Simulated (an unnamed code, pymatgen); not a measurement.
**What cell gives these lines?**

A single-phase powder gives the lines below with Fe Kα (mean) X-rays, λ = 1.93735 Å. It contains Bi, Cd and Zn. Its calculated density is 8.43 g/cm³.

The pattern is calculated, not measured: kinematic powder X-ray diffraction, neutral independent atoms without anomalous dispersion, Lorentz-polarisation factor of an unpolarised beam without monochromator (pymatgen; no thermal factor). In this Laue class inequivalent planes fall at the same angle; a line is named by one strong member, which may differ between radiations. Listed are lines of intensity 1 or more between 5° and 95°.

```csv
2θ (°),d (Å),I
14.422,7.7171,1.0
29.079,3.8586,12.8
29.350,3.8237,16.5
32.846,3.4262,100.0
41.790,2.7160,60.6
52.053,2.2076,63.0
53.982,2.1343,60.0
60.277,1.9293,4.8
60.733,1.9162,11.7
60.884,1.9119,2.5
62.931,1.8558,17.4
68.867,1.7131,14.8
77.749,1.5434,2.6
78.289,1.5345,21.6
83.642,1.4527,12.6
84.174,1.4452,2.2
85.190,1.4312,8.6
85.986,1.4205,16.3
91.406,1.3534,15.8
```

Q: What are the crystal system, the lattice parameters and the possible space groups?

A cell with hexagonal axes accounts for every line: 1/d² = 4(h² + hk + k²)/(3a²) + l²/c². Least squares over the listed lines gives 4/(3a²) = 0.068396 and 1/c² = 0.016792 Å⁻².

| 2θ (°) | 1/d² obs | hkl | 1/d² calc |
| --- | --- | --- | --- |
| 14.422 | 0.01679 | 001 | 0.01679 |
| 29.079 | 0.06717 | 002 | 0.06717 |
| 29.350 | 0.06840 | 100 | 0.06840 |
| 32.846 | 0.08519 | 011 | 0.08519 |
| 41.790 | 0.13556 | 012 | 0.13556 |
| 52.053 | 0.20519 | 110 | 0.20519 |
| 53.982 | 0.21952 | 103 | 0.21952 |
| 60.277 | 0.26866 | 004 | 0.26866 |
| 60.733 | 0.27236 | 112 | 0.27235 |
| 60.884 | 0.27358 | 200 | 0.27358 |
| 62.931 | 0.29038 | 201 | 0.29037 |
| 68.867 | 0.34075 | 202 | 0.34075 |
| 77.749 | 0.41979 | 005 | 0.41979 |
| 78.289 | 0.42470 | 023 | 0.42471 |
| 83.642 | 0.47385 | 114 | 0.47385 |
| 84.174 | 0.47877 | 210 | 0.47877 |
| 85.190 | 0.48818 | 105 | 0.48818 |
| 85.986 | 0.49556 | 121 | 0.49556 |
| 91.406 | 0.54594 | 122 | 0.54594 |

Cell: a = 4.4152 Å, c = 7.7171 Å; volume 130.3 Å³.

In the true structure no condition holds for general hkl: the lattice is primitive. The space group sets no further condition on zones or rows. Absences alone leave P3, P-3, P312, P321, P3m1, P31m, P-31m, P-3m1, P6, P-6, P6/m, P622, P6mm, P-6m2, P-62m and P6/mmm; intensities must choose among them.

The cell's mass is ρV/1.6605 = 661 u, which 1 × Zn2CdBi2 (661.19 u each) matches.

Structure used (Zn2CdBi2, P-3m1 (no. 164)):

```
site  atom    x    y       z
  2d    Bi  2/3  1/3  0.7626
  1a    Cd    0    0       0
  2d    Zn  2/3  1/3  0.4005
```

A made-up structure: cell and coordinates come from a r2SCAN relaxation of a made-up starting structure.

What the underlying runs cost (Zn2CdBi2), all on 4 threads of Arm Neoverse V2, shared host:

| program | run | level | atoms | k-mesh | cutoff | wall time |
| --- | --- | --- | --- | --- | --- | --- |
| pymatgen | X-ray powder pattern | – | – | – | – | 1.7 s |
| unnamed code | cell relaxation | r2SCAN | 5 | 7×7×4 | 500 eV | 39 s |

[Logs are printed without paths, hosts, clocks, repeated set-up lines and the standing remarks that a program may print on its own settings, such as how far it seeks lower states.]

[A formula made up here can match a known compound.]
